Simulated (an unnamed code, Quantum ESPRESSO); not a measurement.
# Al(111), 3 layers, 2×2 cell, Na on a top site: simulated STM images, part 4 of 5

Wanted: constant-height and constant-current maps of Al(111), 3 layers, 2×2 cell, Na on a top site.

Quantum ESPRESSO 7.5; plane-wave DFT, PBE, GBRV ultrasoft pseudopotentials; geometry and cross-check by the unnamed code with PAW datasets.

So far. Step 2 (Relaxation with the unnamed code): The relaxation lowers the energy by 3 meV an atom. Held were the atoms numbered 1, 2, 3 and 4; the forces quoted are those on the free ones. Step 4 (Potential by pp.x): The vacuum slopes by 164 meV/Å, alike on both sides: the field of the images of an uncorrected polar slab, so these levels are no clean work functions.

## 7. States from 0 to 0.5 eV

Input file ildos1.in:

```
&inputpp
  prefix = 'nscf'
  outdir = './out'
  filplot = 'ildos1.dat'
  plot_num = 10
  emin = 0.7971
  emax = 1.2971
/
```

Started as:

```
> OMP_NUM_THREADS=1 mpirun -n 4 pp.x -in ildos1.in > ildos1.out
```

This step gave:

```
corrugation, 0 to 0.5 eV, current set at 2.5 Å                                   : 0.8727 Å
corrugation, 0 to 0.5 eV, current set at 3.5 Å                                   : 0.5425 Å
decay constant κ of the states from 0 to 0.5 eV (the density falls as exp(−2κz)) : 0.7400 Å⁻¹
```

Window 0 to 0.5 eV. Planar mean of the window's density against height over the top atom:

| height over the top atom (Å) | planar mean of the window's density (e/Å³) |
| --- | --- |
| 1.50 | 0.00278 |
| 1.70 | 0.00234 |
| 1.90 | 0.00191 |
| 2.10 | 0.00153 |
| 2.30 | 0.00121 |
| 2.50 | 9.3e-4 |
| 2.70 | 7.1e-4 |
| 2.90 | 5.4e-4 |
| 3.10 | 4.1e-4 |
| 3.30 | 3.0e-4 |
| 3.50 | 2.2e-4 |
| 3.70 | 1.6e-4 |
| 3.90 | 1.2e-4 |
| 4.10 | 8.6e-5 |
| 4.30 | 6.2e-5 |
| 4.50 | 4.4e-5 |
| 4.70 | 3.2e-5 |
| 4.90 | 2.2e-5 |

Density over a1 and a2. Window 0 to 0.5 eV about the Fermi level; constant height, 2.5 Å over the top atom.

Values in units of 1e-3 e/Å³, 12 rows by 16 columns, each cell a mean:
```
1.8 1.8 1.6 1.4 1.2 1.0 0.8 0.7 0.7 0.7 0.8 0.9 1.1 1.3 1.5 1.7
1.6 1.6 1.6 1.4 1.2 1.1 0.9 0.7 0.7 0.6 0.7 0.8 0.9 1.1 1.3 1.4
1.3 1.3 1.4 1.3 1.2 1.0 0.9 0.8 0.7 0.6 0.6 0.7 0.7 0.8 1.0 1.1
1.0 1.1 1.1 1.1 1.0 0.9 0.8 0.7 0.7 0.6 0.6 0.6 0.6 0.7 0.8 0.9
0.8 0.8 0.9 0.9 0.9 0.8 0.8 0.7 0.7 0.6 0.6 0.6 0.6 0.6 0.7 0.7
0.7 0.7 0.7 0.7 0.7 0.7 0.7 0.7 0.7 0.7 0.7 0.7 0.7 0.7 0.7 0.7
0.7 0.7 0.6 0.6 0.6 0.6 0.6 0.7 0.7 0.7 0.7 0.8 0.8 0.8 0.8 0.7
0.8 0.8 0.7 0.6 0.6 0.6 0.6 0.6 0.7 0.8 0.8 0.9 1.0 1.0 1.0 0.9
1.1 1.0 0.8 0.7 0.6 0.6 0.6 0.6 0.7 0.8 0.9 1.0 1.1 1.2 1.2 1.2
1.4 1.2 1.0 0.9 0.8 0.7 0.6 0.6 0.7 0.8 0.9 1.1 1.3 1.4 1.5 1.5
1.7 1.5 1.3 1.1 0.9 0.8 0.7 0.7 0.7 0.8 0.9 1.1 1.3 1.5 1.7 1.7
1.8 1.7 1.5 1.3 1.1 0.9 0.8 0.7 0.7 0.7 0.8 1.0 1.2 1.5 1.7 1.8
```
Columns: a1 from 0 to 0.96; rows upwards: a2 from 0 to 0.96.

Tip height over the top atom over a1 and a2. Window 0 to 0.5 eV about the Fermi level; constant current, set by the mean density at 2.5 Å.

Values in Å, 12 rows by 16 columns, each cell a mean:
```
2.92 2.91 2.87 2.79 2.69 2.55 2.41 2.28 2.22 2.23 2.32 2.46 2.60 2.73 2.83 2.89
2.85 2.86 2.84 2.79 2.71 2.59 2.46 2.31 2.22 2.17 2.22 2.32 2.46 2.59 2.71 2.79
2.71 2.75 2.75 2.73 2.66 2.57 2.46 2.32 2.22 2.14 2.13 2.19 2.29 2.42 2.54 2.64
2.54 2.58 2.61 2.60 2.57 2.50 2.42 2.31 2.21 2.13 2.09 2.10 2.16 2.25 2.36 2.45
2.35 2.39 2.43 2.44 2.43 2.39 2.34 2.27 2.21 2.15 2.12 2.10 2.12 2.16 2.22 2.28
2.23 2.24 2.26 2.26 2.26 2.25 2.24 2.23 2.21 2.20 2.20 2.20 2.20 2.20 2.21 2.22
2.26 2.22 2.18 2.15 2.13 2.13 2.15 2.18 2.22 2.27 2.30 2.34 2.35 2.35 2.33 2.30
2.40 2.33 2.23 2.15 2.10 2.07 2.09 2.15 2.23 2.33 2.40 2.47 2.51 2.53 2.51 2.47
2.59 2.51 2.40 2.28 2.17 2.10 2.09 2.15 2.24 2.37 2.47 2.57 2.64 2.68 2.68 2.66
2.76 2.69 2.58 2.46 2.32 2.20 2.14 2.16 2.24 2.37 2.50 2.63 2.72 2.78 2.81 2.81
2.88 2.82 2.73 2.62 2.48 2.34 2.23 2.19 2.23 2.35 2.48 2.63 2.74 2.83 2.88 2.90
2.93 2.90 2.83 2.74 2.61 2.46 2.33 2.23 2.22 2.30 2.42 2.57 2.70 2.81 2.89 2.92
```
Columns: a1 from 0 to 0.96; rows upwards: a2 from 0 to 0.96.

Density over a1 and a2. Window 0 to 0.5 eV about the Fermi level; constant height, 3.5 Å over the top atom.

Ten even steps from '_' (1.58 × 1e-4 e/Å³) to '@' (3.71 × 1e-4 e/Å³):
```
@@@@@@%%%%**++==--::....______....::--==++**%%%%@@
@@@@@@%%%%##**++--::::..________..::::--++**##%%%%
%%%%%%%%%%##**++==--::....______....::--==++**##%%
####%%####****++==--::....________....::--==++****
****####****++++==--::....__________....::--==++++
++++******++++==----::....____________....::----==
====++++++++====--::::....______________....::::--
------======------::::....________________....::::
::::::--------::::::......__________________......
....::::::::::::::......________________________..
........................__________________________
______..............______________________________
________________________________..............____
..__________________________......................
....________________________......::::::::::::::..
::......__________________......::::::--------::::
--::::....________________....::::------======----
==--::::....______________....::::--====++++++++==
++==----::....____________....::----==++++******++
**++++==--::....__________....::--==++++****####**
##****++==--::....________....::--==++****##%%%%%%
%%####**++==--::....______....::--==++**####%%%%%%
@@%%%%##**++--::::..________..::::--++**##%%%%@@@@
@@@@%%##**++==--::....______....::--==++**##%%@@@@
@@@@@@%%##**++==--::....____....::--==++**##%%@@@@
```
Columns: a1 from 0 to 0.96; rows upwards: a2 from 0 to 0.96.

Tip height over the top atom over a1 and a2. Window 0 to 0.5 eV about the Fermi level; constant current, set by the mean density at 3.5 Å.

Values in Å, 12 rows by 16 columns, each cell a mean:
```
3.78 3.78 3.75 3.70 3.63 3.54 3.45 3.38 3.34 3.35 3.40 3.48 3.57 3.65 3.72 3.76
3.73 3.74 3.73 3.70 3.64 3.56 3.48 3.39 3.34 3.32 3.34 3.40 3.48 3.57 3.64 3.70
3.64 3.67 3.67 3.65 3.61 3.55 3.48 3.40 3.34 3.29 3.29 3.32 3.38 3.46 3.54 3.59
3.53 3.56 3.58 3.57 3.55 3.51 3.46 3.39 3.34 3.29 3.27 3.27 3.31 3.36 3.42 3.48
3.42 3.44 3.46 3.47 3.46 3.44 3.41 3.37 3.34 3.30 3.29 3.28 3.29 3.31 3.34 3.38
3.35 3.36 3.36 3.37 3.37 3.36 3.36 3.35 3.34 3.33 3.33 3.33 3.33 3.33 3.34 3.34
3.36 3.34 3.32 3.30 3.30 3.29 3.30 3.32 3.34 3.37 3.39 3.41 3.42 3.42 3.41 3.39
3.45 3.41 3.35 3.31 3.27 3.26 3.27 3.31 3.35 3.41 3.45 3.49 3.52 3.52 3.51 3.49
3.57 3.51 3.44 3.38 3.32 3.28 3.27 3.30 3.35 3.43 3.49 3.55 3.60 3.62 3.63 3.61
3.67 3.63 3.56 3.48 3.40 3.33 3.30 3.31 3.35 3.43 3.51 3.59 3.65 3.69 3.71 3.71
3.75 3.72 3.66 3.58 3.49 3.41 3.35 3.32 3.35 3.42 3.50 3.59 3.66 3.72 3.76 3.77
3.79 3.77 3.72 3.66 3.58 3.48 3.41 3.35 3.34 3.39 3.46 3.55 3.64 3.71 3.76 3.79
```
Columns: a1 from 0 to 0.96; rows upwards: a2 from 0 to 0.96.

## 8. States from -1.5 to 0 eV

Input file ildos2.in:

```
&inputpp
  prefix = 'nscf'
  outdir = './out'
  filplot = 'ildos2.dat'
  plot_num = 10
  emin = -0.7029
  emax = 0.7971
/
```

Started as:

```
> OMP_NUM_THREADS=1 mpirun -n 4 pp.x -in ildos2.in > ildos2.out
```

Read from the output:

```
corrugation, -1.5 to 0 eV, current set at 2.5 Å                                   : 0.7014 Å
corrugation, -1.5 to 0 eV, current set at 3.5 Å                                   : 0.4003 Å
decay constant κ of the states from -1.5 to 0 eV (the density falls as exp(−2κz)) : 0.7365 Å⁻¹
```

Window -1.5 to 0 eV. Table of planar mean of the window's density by height over the top atom:

| height over the top atom (Å) | planar mean of the window's density (e/Å³) |
| --- | --- |
| 1.50 | 0.00412 |
| 1.70 | 0.00344 |
| 1.90 | 0.00281 |
| 2.10 | 0.00224 |
| 2.30 | 0.00176 |
| 2.50 | 0.00137 |
| 2.70 | 0.00104 |
| 2.90 | 7.9e-4 |
| 3.10 | 5.9e-4 |
| 3.30 | 4.4e-4 |
| 3.50 | 3.3e-4 |
| 3.70 | 2.4e-4 |
| 3.90 | 1.8e-4 |
| 4.10 | 1.3e-4 |
| 4.30 | 9.1e-5 |
| 4.50 | 6.6e-5 |
| 4.70 | 4.7e-5 |
| 4.90 | 3.4e-5 |

Tip height over the top atom over a1 and a2. Window -1.5 to 0 eV about the Fermi level; constant current, set by the mean density at 2.5 Å.

Ten even steps from '_' (2.17 Å) to '@' (2.87 Å):
```
@@@@@@@@%%%%##**++==--::......::--==++**##%%%%@@@@
@@@@@@@@%%%%##**++==--::........::--==++**##%%%%@@
@@@@@@@@%%%%##**++==--::..........::--==++**##%%%%
%%%%%%%%%%%%##**++==--::....____....::--==++**##%%
##%%%%%%%%####**++==--::::..______..::::--==++**##
**##########****++==--::::..________..::::--==++**
++************++++==--::::..__________..::::--==++
==++++++++++++++====--::....____________....::--==
--================----::....______________....::--
::------------------::::....________________....::
..::::::::::::::::::::........______________......
........::::::::::................................
....................................::::::........
........______________........::::::::::::::::::::
::::....________________....::::------------------
----::....______________....::----================
====--::::..____________..::::--====++++++++++++++
++++==--::::..__________..::::--==++++************
****++==--::::..________..::::--==++****##########
####**++==--::::..______..::::--==++**####%%%%%%%%
%%%%##**++==--::::..____..::::--==++**##%%%%%%%%%%
@@%%%%##**++==--::..........::--==++**##%%%%@@@@@@
@@@@%%%%##**++==--::........::--==++**##%%%%@@@@@@
@@@@@@%%%%##**++==--::......::--==++**##%%%%@@@@@@
@@@@@@@@%%##**++==--::........::--==++**##%%@@@@@@
```
Columns: a1 from 0 to 0.96; rows upwards: a2 from 0 to 0.96.

## 9. Cross-check with the unnamed code

As a check, the same structure is run in the unnamed code.

Level of this step: plane-wave DFT, PBE, unnamed-code PAW (unnamed code).

Input file input.yaml:

```yaml
crystal:
  lattice:
    - [5.7275649276, 0.0, 0.0]
    - [2.8637824638, 4.9602167291, 0.0]
    - [0.0, 0.0, 21.6765371804]
  atoms:
    - { symbol: Al, position: [0.1666666667, 0.1666666667, 0.3459962234] }
    - { symbol: Al, position: [0.1666666667, 0.6666666667, 0.3459962234] }
    - { symbol: Al, position: [0.6666666667, 0.1666666667, 0.3459962234] }
    - { symbol: Al, position: [0.6666666667, 0.6666666667, 0.3459962234] }
    - { symbol: Al, position: [0.3333333333, 0.3333333333, 0.4539269859] }
    - { symbol: Al, position: [0.3369698794, 0.8315150603, 0.4525574766] }
    - { symbol: Al, position: [0.8315150603, 0.3369698794, 0.4525574766] }
    - { symbol: Al, position: [0.8315150603, 0.8315150603, 0.4525574766] }
    - { symbol: Al, position: [0.0, 0.0, 0.5534282738] }
    - { symbol: Al, position: [-0.0006363144, 0.5003181572, 0.5617322957] }
    - { symbol: Al, position: [0.5003181572, -0.0006363144, 0.5617322957] }
    - { symbol: Al, position: [0.5003181572, 0.5003181572, 0.5617322957] }
    - { symbol: Na, position: [0.0, 0.0, 0.6855647799] }
kpoints:
  mp_grid: { grid: [12, 12, 1] }
hamiltonian:
  xc: pbe
scf:
  occupations: { method: fermi_dirac, width: 0.05 }
  convergence: { dr2_threshold: 1.0e-08 }
output:
  band_densities:
    - { e_range: [-0.5, 0.0] }
    - { e_range: [0.0, 0.5] }
    - { e_range: [-1.5, 0.0] }
  write_potential: true
  write_density: true
  volumetric_format: npy
```

Started as:

```
> dft run input.yaml --threads 4 --pin off --max-ram 8192MiB --backend cpu --events-out ev --progress --plain --runs-dir out
```

Numbers of over 12 decimals in the logs are rounded to 6 here.

What it wrote:

```text
[...]
Crystal: 13 atoms, lattice volume = 615.830 Å³
Basis set: ecut = 420 eV, 12061 PW (Γ)
Bands: 36, of which v1, the nominal top of the filled ones, is band 23 counted from 1 (22 counted from 0)
Symmetry: 6 space group operations
[...]
k-points: 19 of 144 (time reversal used)
[...]
SCF iter   1: F=—  HF=-7933.926569 eV  |F-HF|=—  |Δ(HF+E_count)|=         —  Δρ=5.29e-3  dr2=6.19e0  ethr=1.77e-3  ⟨swp⟩=18.1  Hψ=5509  notcnv=0  defer=8
[...]
SCF iter  10: F=-7933.594022 eV  HF=-7933.594022 eV  |F-HF|=8.02e-10  |Δ(HF+E_count)|=   4.61e-9  Δρ=2.32e-7  dr2=1.50e-9  ethr=2.22e-11  ⟨swp⟩=18.8  Hψ=2894  notcnv=0
SCF 1 converged in 10 iterations: F = -7933.594022 eV  dr2 = 1.50e-9
[...]
SCF converged after 10 iterations
Free energy (F): -7933.594022 eV
[...]
Internal energy: -7933.549052 eV  (E = F + TS)
E sigma→0 (E₀):  -7933.571537 eV
Entropy (-TS):   -0.044970 eV (-3.459 meV/atom)
Fermi energy:    0.781651 eV
[...]
--- Band table (eV; the first three rows and the last of 19) ---
  k-point 0: bands = [... 19 lower, -1.9743, 0.1913, 0.2921, 0.2921, 0.3002, 0.4967, 0.5159, 0.5159, ... 9 higher]
  k-point 1: bands = [... 19 lower, -1.2830, -0.4519, -0.0602, -0.0240, 0.3228, 0.8802, 0.9117, 1.3384, ... 9 higher]
  k-point 2: bands = [... 19 lower, -1.1576, -0.3486, -0.3234, -0.1073, 0.4439, 1.4046, 1.4571, 1.4611, ... 9 higher]
  k-point 18: bands = [... 19 lower, -0.5577, -0.1295, -0.1166, 1.8941, 2.2105, 2.2454, 2.2943, 2.3466, ... 9 higher]
--- Band densities, each state counted as filled ---
  window                                       electrons  max residual (eV)  cut levels
  e_range: [-0.5, 0]                            3.458333             1.9e-5           0
  e_range: [0, 0.5]                             3.083333             1.3e-4           0
  e_range: [-1.5, 0]                            8.152778             1.9e-5           0
```

Run time: 12 s. Hardware: 4 threads; peak memory 1.1 GiB.

Read from the output:

| Quantity | Value |
| --- | --- |
| free energy | -7933.5940 eV |
| energy at zero smearing | -7933.5715 eV |
| smearing term TS | 0.04497 eV |
| Fermi energy | 0.7817 eV |
| corrugation, -0.5 to 0 eV, current set at 2.5 Å | 0.6722 Å |
| corrugation, -0.5 to 0 eV, current set at 3.5 Å | 0.3754 Å |
| decay constant κ of the states from -0.5 to 0 eV (the density falls as exp(−2κz)) | 0.7965 Å⁻¹ |
| apparent barrier height (κ/0.512)², -0.5 to 0 eV | 2.417 eV |
| corrugation, 0 to 0.5 eV, current set at 2.5 Å | 0.8162 Å |
| corrugation, 0 to 0.5 eV, current set at 3.5 Å | 0.5031 Å |
| decay constant κ of the states from 0 to 0.5 eV (the density falls as exp(−2κz)) | 0.8013 Å⁻¹ |
| apparent barrier height (κ/0.512)², 0 to 0.5 eV | 2.446 eV |
| corrugation, -1.5 to 0 eV, current set at 2.5 Å | 0.6796 Å |
| corrugation, -1.5 to 0 eV, current set at 3.5 Å | 0.3812 Å |

Tip height over the top atom over a1 and a2. Window -0.5 to 0 eV about the Fermi level; constant current, set by the mean density at 2.5 Å.

Values in Å, 12 rows by 16 columns, each cell a mean:
```
2.85 2.84 2.79 2.73 2.63 2.53 2.41 2.33 2.29 2.31 2.39 2.49 2.60 2.70 2.78 2.83
2.79 2.80 2.78 2.73 2.65 2.56 2.45 2.35 2.28 2.26 2.30 2.39 2.49 2.60 2.69 2.75
2.69 2.71 2.71 2.68 2.63 2.55 2.45 2.36 2.27 2.23 2.23 2.28 2.37 2.46 2.56 2.63
2.55 2.58 2.60 2.59 2.56 2.50 2.43 2.35 2.27 2.22 2.19 2.21 2.26 2.33 2.41 2.48
2.40 2.44 2.46 2.47 2.45 2.42 2.38 2.33 2.28 2.24 2.21 2.20 2.22 2.25 2.30 2.35
2.31 2.32 2.33 2.34 2.34 2.33 2.32 2.30 2.29 2.27 2.27 2.26 2.26 2.27 2.28 2.29
2.31 2.29 2.26 2.25 2.24 2.24 2.26 2.27 2.30 2.33 2.35 2.37 2.37 2.37 2.36 2.34
2.41 2.35 2.29 2.24 2.21 2.20 2.22 2.26 2.31 2.37 2.43 2.47 2.50 2.51 2.49 2.46
2.56 2.49 2.40 2.32 2.25 2.21 2.21 2.25 2.32 2.41 2.49 2.56 2.61 2.63 2.63 2.61
2.70 2.63 2.54 2.45 2.35 2.27 2.24 2.26 2.32 2.42 2.52 2.61 2.68 2.73 2.75 2.74
2.80 2.75 2.67 2.57 2.46 2.36 2.29 2.27 2.32 2.40 2.51 2.61 2.70 2.77 2.81 2.82
2.85 2.82 2.75 2.67 2.56 2.45 2.35 2.30 2.30 2.36 2.46 2.57 2.68 2.76 2.82 2.85
```
Columns: a1 from 0 to 0.975; rows upwards: a2 from 0 to 0.975.

Tip height over the top atom over a1 and a2. Window -0.5 to 0 eV about the Fermi level; constant current, set by the mean density at 3.5 Å.

Values in Å, 12 rows by 16 columns, each cell a mean:
```
3.71 3.70 3.68 3.64 3.58 3.52 3.46 3.41 3.39 3.41 3.45 3.50 3.56 3.62 3.67 3.70
3.68 3.68 3.67 3.64 3.59 3.54 3.48 3.43 3.39 3.38 3.40 3.44 3.50 3.56 3.61 3.65
3.61 3.63 3.63 3.61 3.58 3.53 3.48 3.43 3.39 3.36 3.37 3.39 3.43 3.48 3.54 3.58
3.53 3.55 3.56 3.56 3.54 3.51 3.47 3.43 3.39 3.36 3.35 3.35 3.38 3.41 3.46 3.50
3.45 3.47 3.49 3.49 3.48 3.46 3.44 3.42 3.39 3.37 3.35 3.35 3.36 3.38 3.40 3.43
3.40 3.41 3.42 3.42 3.42 3.42 3.41 3.40 3.39 3.39 3.38 3.38 3.38 3.38 3.39 3.40
3.41 3.39 3.38 3.37 3.37 3.37 3.38 3.39 3.40 3.41 3.43 3.43 3.44 3.44 3.43 3.42
3.46 3.43 3.40 3.37 3.35 3.35 3.36 3.38 3.41 3.44 3.47 3.49 3.51 3.51 3.50 3.48
3.54 3.50 3.45 3.41 3.37 3.35 3.36 3.37 3.41 3.45 3.50 3.54 3.57 3.58 3.58 3.57
3.62 3.58 3.53 3.48 3.42 3.39 3.37 3.38 3.41 3.46 3.52 3.57 3.61 3.64 3.65 3.64
3.68 3.65 3.60 3.55 3.48 3.43 3.40 3.39 3.41 3.45 3.51 3.57 3.62 3.66 3.69 3.69
3.71 3.69 3.65 3.60 3.54 3.48 3.43 3.40 3.40 3.43 3.49 3.55 3.61 3.66 3.69 3.71
```
Columns: a1 from 0 to 0.975; rows upwards: a2 from 0 to 0.975.

[end of part 4 of 5]

[Logs are printed without paths, hosts, clocks, repeated set-up lines and the standing remarks that a program may print on its own settings, such as how far it seeks lower states.]

[Hosts, paths, dates, database ids (printed as entryN), source tags and the programs' standing remarks are cut or masked in the printed files.]

[Maps of the electrostatic potential energy from the unnamed code leave out the sawtooth potential of an applied field or a dipole correction, so their vacuum need not be flat; planar profiles and work functions include it.]
